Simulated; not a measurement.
# MgS/SrO: band offsets and transmission through a thin layer, part 2 of 3

Is the second crystal in MgS/SrO a barrier for electrons, for holes, or both? The lead is MgS rock salt(001) and the layer set into it SrO rock salt(001), on a common net of side 3.688 Å (-0.3 % and +0.3 % against typed lattice constants near PBE's). Layer spacings come from each crystal relaxed along the normal on that net, and the joins take the mean spacing. The first steps treat the bulk crystals alone. r2SCAN has lattice constants of its own, so the true strain differs.

r2SCAN DFT, plane waves, PAW files (the session's first sound run).

So far, slowest decay in the lead, at its filling level (Å⁻¹): step 6 (transmission through the layer, stack MgS 7 / SrO 1 …) 0.271.

## (8) Transmission through the layer, stack MgS 7 / SrO 3, barrier thickness 7.71 Å

System of this step: MgS (7) / SrO (3). The cell holds 20 atoms: 7 S, 7 Mg, 3 O and 3 Sr. Cell: a = 3.688 Å, b = 3.688 Å, c = 25.877 Å, α = 90.0°, β = 90.0°, γ = 90.0°. Regions: 0: MgS, 14 atoms (7 S and 7 Mg); 1: SrO, 6 atoms (3 O and 3 Sr). The structure's axis is c.

File input.yaml:

```yaml
crystal:
  lattice:
    - [3.688, 0.0, 0.0]
    - [0.0, 3.688, 0.0]
    - [0.0, 0.0, 25.8766132108]
  atoms:
    - { symbol: S, position: [0.0, 0.0, 0.0] }
    - { symbol: Mg, position: [0.5, 0.5, 0.0] }
    - { symbol: S, position: [0.5, 0.5, 0.1003685635] }
    - { symbol: Mg, position: [0.0, 0.0, 0.1003685635] }
    - { symbol: S, position: [0.0, 0.0, 0.2007371269] }
    - { symbol: Mg, position: [0.5, 0.5, 0.2007371269] }
    - { symbol: S, position: [0.5, 0.5, 0.3011056904] }
    - { symbol: Mg, position: [0.0, 0.0, 0.3011056904] }
    - { symbol: S, position: [0.0, 0.0, 0.4014742539] }
    - { symbol: Mg, position: [0.5, 0.5, 0.4014742539] }
    - { symbol: S, position: [0.5, 0.5, 0.5018428173] }
    - { symbol: Mg, position: [0.0, 0.0, 0.5018428173] }
    - { symbol: S, position: [0.0, 0.0, 0.6022113808] }
    - { symbol: Mg, position: [0.5, 0.5, 0.6022113808] }
    - { symbol: O, position: [0.5, 0.5, 0.7019656718] }
    - { symbol: Sr, position: [0.0, 0.0, 0.7019656718] }
    - { symbol: O, position: [0.0, 0.0, 0.8011056904] }
    - { symbol: Sr, position: [0.5, 0.5, 0.8011056904] }
    - { symbol: O, position: [0.5, 0.5, 0.900245709] }
    - { symbol: Sr, position: [0.0, 0.0, 0.900245709] }
kpoints:
  mp_grid: { grid: [8, 8, 1] }
scf:
  occupations: { method: fixed }
  max_iter: 120
hamiltonian:
  xc: r2scan
output:
  eigenvalues: true
  transmission:
    leads: [[6, 8]]
    kpoints: [[0.0, 0.0]]
    e_range: [-1.5, 5.4]
    de: 0.09
  write_potential: true
  write_density: true
  volumetric_format: npy
```

On the command line:

```
$ dft run input.yaml --threads 4 --pin off --max-ram 10240MiB --backend cpu --events-out ev --progress --plain --runs-dir out
```

The job ended after 22 s (4 threads of Arm Neoverse V2, shared host; peak memory 1.9 GiB).

One spin. Table of transmission, mean over the listed wavevectors by energy, zero at the highest filled level on the SCF mesh:

energy (eV), transmission, mean over the listed wavevectors and a bar:
```
  -1.5000       0.08 ##
  -1.2300       0.70 ###############
  -0.9600       1.00 #####################
  -0.7800       0.87 ###################
  -0.5100       0.77 ################
  -0.2400       0.51 ###########
   0.0300       0.00 
   0.2100       0.00 
   0.4800       0.00 
   0.7500       0.00 
   1.0200       0.00 
   1.2900       0.00 
   1.4700       0.00 
   1.7400       0.00 
   2.0100       0.00 
   2.2800       0.00 
   2.4600       0.00 
   2.7300       0.00 
   3.0000       0.00 
   3.2700       0.00 
   3.5400       0.00 
   3.7200       0.01 
   3.9900       0.12 ###
   4.2600       0.61 #############
   4.3500       0.66 ##############
   4.5300       0.34 #######
   4.7100       0.28 ######
   4.9800       0.96 ####################
   5.2500       1.41 ##############################
```

At the listed wavevectors the lead's channels close after -0.15 eV and open again at +3.36 eV (grid energies). At +3.56 eV, 0.2 eV over the upper of these grid energies, the mean transmission is 0.0047, and at -0.35 eV it is 0.67. In the worse lead the potential repeats within 2.5 meV, which the program lets pass.

## (9) T(E) of the stack, stack MgS 7 / SrO 5, barrier thickness 12.84 Å

System of this step: MgS (7) / SrO (5). The cell holds 24 atoms: 7 S, 7 Mg, 5 O and 5 Sr. Its edges and angles: a = 3.688 Å, b = 3.688 Å, c = 31.007 Å, α = 90.0°, β = 90.0°, γ = 90.0°. Regions: 0: MgS, 14 atoms (7 S and 7 Mg); 1: SrO, 10 atoms (5 O and 5 Sr). The structure's axis is c.

File input.yaml:

```yaml
crystal:
  lattice:
    - [3.688, 0.0, 0.0]
    - [0.0, 3.688, 0.0]
    - [0.0, 0.0, 31.0074290402]
  atoms:
    - { symbol: S, position: [0.0, 0.0, 0.0] }
    - { symbol: Mg, position: [0.5, 0.5, 0.0] }
    - { symbol: S, position: [0.5, 0.5, 0.0837605237] }
    - { symbol: Mg, position: [0.0, 0.0, 0.0837605237] }
    - { symbol: S, position: [0.0, 0.0, 0.1675210474] }
    - { symbol: Mg, position: [0.5, 0.5, 0.1675210474] }
    - { symbol: S, position: [0.5, 0.5, 0.2512815711] }
    - { symbol: Mg, position: [0.0, 0.0, 0.2512815711] }
    - { symbol: S, position: [0.0, 0.0, 0.3350420948] }
    - { symbol: Mg, position: [0.5, 0.5, 0.3350420948] }
    - { symbol: S, position: [0.5, 0.5, 0.4188026185] }
    - { symbol: Mg, position: [0.0, 0.0, 0.4188026185] }
    - { symbol: S, position: [0.0, 0.0, 0.5025631422] }
    - { symbol: Mg, position: [0.5, 0.5, 0.5025631422] }
    - { symbol: O, position: [0.5, 0.5, 0.5858110375] }
    - { symbol: Sr, position: [0.0, 0.0, 0.5858110375] }
    - { symbol: O, position: [0.0, 0.0, 0.6685463043] }
    - { symbol: Sr, position: [0.5, 0.5, 0.6685463043] }
    - { symbol: O, position: [0.5, 0.5, 0.7512815711] }
    - { symbol: Sr, position: [0.0, 0.0, 0.7512815711] }
    - { symbol: O, position: [0.0, 0.0, 0.8340168379] }
    - { symbol: Sr, position: [0.5, 0.5, 0.8340168379] }
    - { symbol: O, position: [0.5, 0.5, 0.9167521047] }
    - { symbol: Sr, position: [0.0, 0.0, 0.9167521047] }
kpoints:
  mp_grid: { grid: [8, 8, 1] }
scf:
  occupations: { method: fixed }
  max_iter: 120
hamiltonian:
  xc: r2scan
output:
  eigenvalues: true
  dos: { projected: true, e_range: [-5, 7], de: 0.05 }
  transmission:
    leads: [[6, 8]]
    kpoints: [[0.0, 0.0]]
    e_range: [-1.5, 5.4]
    de: 0.09
  write_potential: true
  write_density: true
  volumetric_format: npy
checkpoint:
  write: b5.run
  compress: false
  write_wavefunctions: false
```

It took 33 s on 4 threads; peak memory 2.5 GiB.

At the listed wavevectors the lead's channels close after -0.15 eV and open again at +3.36 eV (grid energies). At +3.56 eV, 0.2 eV over the upper of these grid energies, the mean transmission is 5.0e-5, and at -0.35 eV it is 0.91. In the worse lead the potential repeats within 2.5 meV, which the program lets pass.

## (10) The series together

Times are for 4 threads of Arm Neoverse V2, shared host. The series side by side:

```csv
no.,barrier thickness (Å),potential step in the lower lead (meV),time,memory (GiB)
1,2.58,2.6,16 s,1.4
2,5.15,2.4,25 s,1.8
3,7.71,2.5,22 s,1.9
4,12.84,2.5,33 s,2.5
```

The runs together. Table of transmission, mean over the listed wavevectors by energy, zero at the highest filled level on the SCF mesh:

| energy (eV) | 2.58 | 5.15 | 7.71 | 12.84 |
| --- | --- | --- | --- | --- |
| -1.5000 | 0.566 | 0.364 | 0.0826 | 0.0127 |
| -1.2300 | 0.799 | 0.205 | 0.697 | 0.715 |
| -1.0500 | 0.861 | 0.938 | 0.990 | 0.768 |
| -0.9600 | 0.877 | 0.838 | 1.000 | 0.767 |
| -0.7800 | 0.889 | 0.794 | 0.873 | 0.823 |
| -0.5100 | 0.865 | 0.779 | 0.769 | 0.998 |
| -0.2400 | 0.229 | 0.598 | 0.513 | 0.675 |
| 0.0300 | 0 | 0 | 0 | 0 |
| 0.2100 | 0 | 0 | 0 | 0 |
| 0.4800 | 0 | 0 | 0 | 0 |
| 0.7500 | 0 | 0 | 0 | 0 |
| 1.0200 | 0 | 0 | 0 | 0 |
| 1.2900 | 0 | 0 | 0 | 0 |
| 1.4700 | 0 | 0 | 0 | 0 |
| 1.7400 | 0 | 0 | 0 | 0 |
| 2.0100 | 0 | 0 | 0 | 0 |
| 2.2800 | 0 | 0 | 0 | 0 |
| 2.4600 | 0 | 0 | 0 | 0 |
| 2.7300 | 0 | 0 | 0 | 0 |
| 3.0000 | 0 | 0 | 0 | 0 |
| 3.2700 | 0.406 | 0 | 0 | 0 |
| 3.5400 | 1.000 | 0.0281 | 0.00388 | 3.8e-5 |
| 3.7200 | 0.915 | 0.0505 | 0.0141 | 2.4e-4 |
| 3.9900 | 0.716 | 0.0305 | 0.120 | 0.00640 |
| 4.2600 | 0.558 | 0.354 | 0.608 | 0.150 |
| 4.3500 | 0.519 | 0.604 | 0.660 | 0.223 |
| 4.5300 | 1.06 | 0.487 | 0.338 | 0.151 |
| 4.7100 | 1.25 | 0.385 | 0.283 | 0.265 |
| 4.8000 | 1.56 | 1.29 | 0.428 | 0.528 |
| 4.9800 | 1.81 | 1.22 | 0.959 | 1.64 |
| 5.0700 | 1.85 | 1.20 | 1.14 | 1.70 |
| 5.1600 | 1.86 | 1.18 | 1.28 | 1.55 |
| 5.2500 | 1.84 | 1.17 | 1.41 | 1.41 |

## (11) Aligning the bands

This step: Band offsets by the line-up of averaged potentials, r2SCAN DFT, plane waves, PAW files.

The middles of both crystals in the thickest stack are taken as bulk-like. The averaged potential there ties each bulk run's band edges to one scale.

File align.yaml:

```yaml
offset:
  left: { bulk: { run: MgS.run }, window: [5.836, 11.03], period: 2.5972 }
  right: { bulk: { run: SrO.run }, window: [21.804, 26.085], period: 2.5654 }
  interface: { run: b5.run, axis: 3 }
```

On the command line:

```
$ dft align-bands align.yaml -- --threads 4 --pin off
```

It took 0.07 s on 4 threads.

This step gave:

```
valence-band offset                            : 0.1492 eV
conduction-band offset                         : 0.4404 eV
line-up of the mean potentials                 : -1.725 eV
climb of the potential across the left window  : 3.08e-4 eV
climb of the potential across the right window : 0.001029 eV
```

The valence offset is +0.15 eV. Inside the windows the averaged potential varies by 0.0015 eV at most, within the program's limit of 0.03 eV. By hand: the valence edge lies +3.310 eV from the mean potential in the first crystal and +5.184 eV in the second, and the means differ by -1.725 eV across the join, so the offset is (+5.184) − (+3.310) + (-1.725) = +0.149 eV.

## (12) The alignment as a diagram

This step: Band alignment, r2SCAN DFT, plane waves, PAW files.

No new run: the edges on one scale.

The band alignment (eV, zero at the valence edge of the left side):

|  | conduction bottom | valence top |
| --- | --- | --- |
| MgS (r2SCAN) | 3.44 | 0.00 |
| SrO (r2SCAN) | 3.88 | 0.15 |

## (13) Relaxing the interfaces

This step: r2SCAN DFT, plane waves, PAW files.

The stack is relaxed at a fixed cell, since the spacings at the joins were only estimated. The total length stays as laid. The atoms in the middle of the lead are held.

input.yaml: that of step 9 with these lines changed.

```diff
@@ -37,16 +37,7 @@
   xc: r2scan
+relax:
+  f_tol: 0.03
+  max_steps: 40
+  constraints: [{ sites: [2, 3, 4, 5, 6, 7, 8, 9, 10, 11] }]
 output:
-  eigenvalues: true
-  dos: { projected: true, e_range: [-5, 7], de: 0.05 }
-  transmission:
-    leads: [[6, 8]]
-    kpoints: [[0.0, 0.0]]
-    e_range: [-1.5, 5.4]
-    de: 0.09
-  write_potential: true
-  write_density: true
-  volumetric_format: npy
-checkpoint:
-  write: b5.run
-  compress: false
-  write_wavefunctions: false
+  forces: true
```

On the command line:

```
$ dft run input.yaml --threads 4 --pin off --max-ram 10240MiB --backend cpu --events-out ev --progress --plain --runs-dir out
```

Run time: 97 s. Hardware: 4 threads; peak memory 2.4 GiB.

Step by step:

| step | energy less that of the first step (eV) | largest force component (eV/Å) |
| --- | --- | --- |
| 1 | 0.0000 | 2.3372 |
| 2 | -0.1378 | 2.0792 |
| 3 | -0.3674 | 1.1484 |
| 4 | -0.4784 | 0.1038 |
| 5 | -0.4807 | 0.0449 |
| 6 | -0.4817 | 0.0196 |

Forces are held to the 16 operations that the run works with; a distortion that breaks them can't arise in this run.

The atoms that moved most (Å):

```
atom     dx     dy      dz  length
 Mg2  0.000  0.000  -0.128   0.128
Mg14  0.000  0.000   0.128   0.128
 S13  0.000  0.000  -0.092   0.092
  S1  0.000  0.000   0.092   0.092
Sr24  0.000  0.000  -0.077   0.077
Sr16  0.000  0.000   0.077   0.077
 O21  0.000  0.000  -0.038   0.038
 O17  0.000  0.000   0.038   0.038
```

This step gave:

- free energy: -40483.7671 eV
- Fermi energy: 7.401 eV

The largest force component on a free atom ends at 0.020 eV/Å.

## (14) T(E) with relaxed joins, stack MgS 7 / SrO 5, barrier thickness 12.84 Å

This step: r2SCAN DFT, plane waves, PAW files; ballistic transmission by layer matching, the first crystal as both leads.

T(E) again on the relaxed positions.

File input.yaml:

```yaml
crystal:
  lattice:
    - [3.688, 0.0, 0.0]
    - [0.0, 3.688, 0.0]
    - [0.0, 0.0, 31.0074290402]
  atoms:
    - { symbol: S, position: [0.0, 0.0, 0.0029824745] }
    - { symbol: Mg, position: [0.5, 0.5, -0.0041330724] }
    - { symbol: S, position: [0.5, 0.5, 0.0837605237] }
    - { symbol: Mg, position: [0.0, 0.0, 0.0837605237] }
    - { symbol: S, position: [0.0, 0.0, 0.1675210474] }
    - { symbol: Mg, position: [0.5, 0.5, 0.1675210474] }
    - { symbol: S, position: [0.5, 0.5, 0.2512815711] }
    - { symbol: Mg, position: [0.0, 0.0, 0.2512815711] }
    - { symbol: S, position: [0.0, 0.0, 0.3350420948] }
    - { symbol: Mg, position: [0.5, 0.5, 0.3350420948] }
    - { symbol: S, position: [0.5, 0.5, 0.4188026185] }
    - { symbol: Mg, position: [0.0, 0.0, 0.4188026185] }
    - { symbol: S, position: [0.0, 0.0, 0.4995806677] }
    - { symbol: Mg, position: [0.5, 0.5, 0.5066962146] }
    - { symbol: O, position: [0.5, 0.5, 0.5846112791] }
    - { symbol: Sr, position: [0.0, 0.0, 0.5882824364] }
    - { symbol: O, position: [0.0, 0.0, 0.6697644247] }
    - { symbol: Sr, position: [0.5, 0.5, 0.6689089175] }
    - { symbol: O, position: [0.5, 0.5, 0.7512815711] }
    - { symbol: Sr, position: [0.0, 0.0, 0.7512815711] }
    - { symbol: O, position: [0.0, 0.0, 0.8327987175] }
    - { symbol: Sr, position: [0.5, 0.5, 0.8336542247] }
    - { symbol: O, position: [0.5, 0.5, 0.9179518631] }
    - { symbol: Sr, position: [0.0, 0.0, 0.9142807058] }
kpoints:
  mp_grid: { grid: [8, 8, 1] }
scf:
  occupations: { method: fixed }
  max_iter: 120
hamiltonian:
  xc: r2scan
output:
  eigenvalues: true
  dos: null
  transmission:
    leads: [[6, 8]]
    kpoints: [[0.0, 0.0]]
    e_range: [-1.5, 5.4]
    de: 0.09
  write_potential: true
  write_density: true
  volumetric_format: npy
checkpoint:
  write: relaxed.run
  compress: false
  write_wavefunctions: false
```

It took 34 s on 4 threads; peak memory 2.5 GiB.

This step gave:

- gap on the k-mesh: 1.991 eV
- potential step in the lower lead: 1.9 meV

One spin. The transmission, mean over the listed wavevectors by energy, zero at the highest filled level on the SCF mesh:

energy (eV), transmission, mean over the listed wavevectors and a bar:
```
    -1.50       0.04 #
    -1.32       0.02 
    -1.14       0.01 
    -0.96       0.00 
    -0.78       0.00 
    -0.60       0.00 
    -0.42       0.00 
    -0.24       0.00 
    -0.06       0.00 
     0.03       0.00 
     0.12       0.00 
     0.39       0.00 
     0.57       0.00 
     0.75       0.00 
     0.93       0.00 
     1.11       0.00 
     1.29       0.00 
     1.47       0.00 
     1.65       0.00 
     1.83       0.00 
     2.01       0.00 
     2.19       0.00 
     2.37       0.00 
     2.55       0.00 
     2.73       0.00 
     2.91       0.00 
     3.09       0.00 
     3.27       0.00 
     3.45       0.00 
     3.72       1.00 ###########################
     3.90       0.95 #########################
     4.08       0.89 ########################
     4.26       0.88 #######################
     4.44       0.87 #######################
     4.62       0.80 #####################
     4.80       0.69 ##################
     4.98       0.86 #######################
     5.16       1.13 ##############################
     5.34       0.96 ##########################
```

At the listed wavevectors the lead's channels close after +0.03 eV and open again at +3.63 eV (grid energies). At +3.83 eV, 0.2 eV over the upper of these grid energies, the mean transmission is 0.97, and at -0.17 eV it is 3.7e-4. In the worse lead the potential repeats within 1.9 meV, which the program lets pass.

[end of part 2 of 3]

[Logs are printed without paths, hosts, clocks, repeated set-up lines and the standing remarks that a program may print on its own settings, such as how far it seeks lower states.]

[Hosts, paths, dates, database ids (printed as entryN), source tags and the programs' standing remarks are cut or masked in the printed files.]
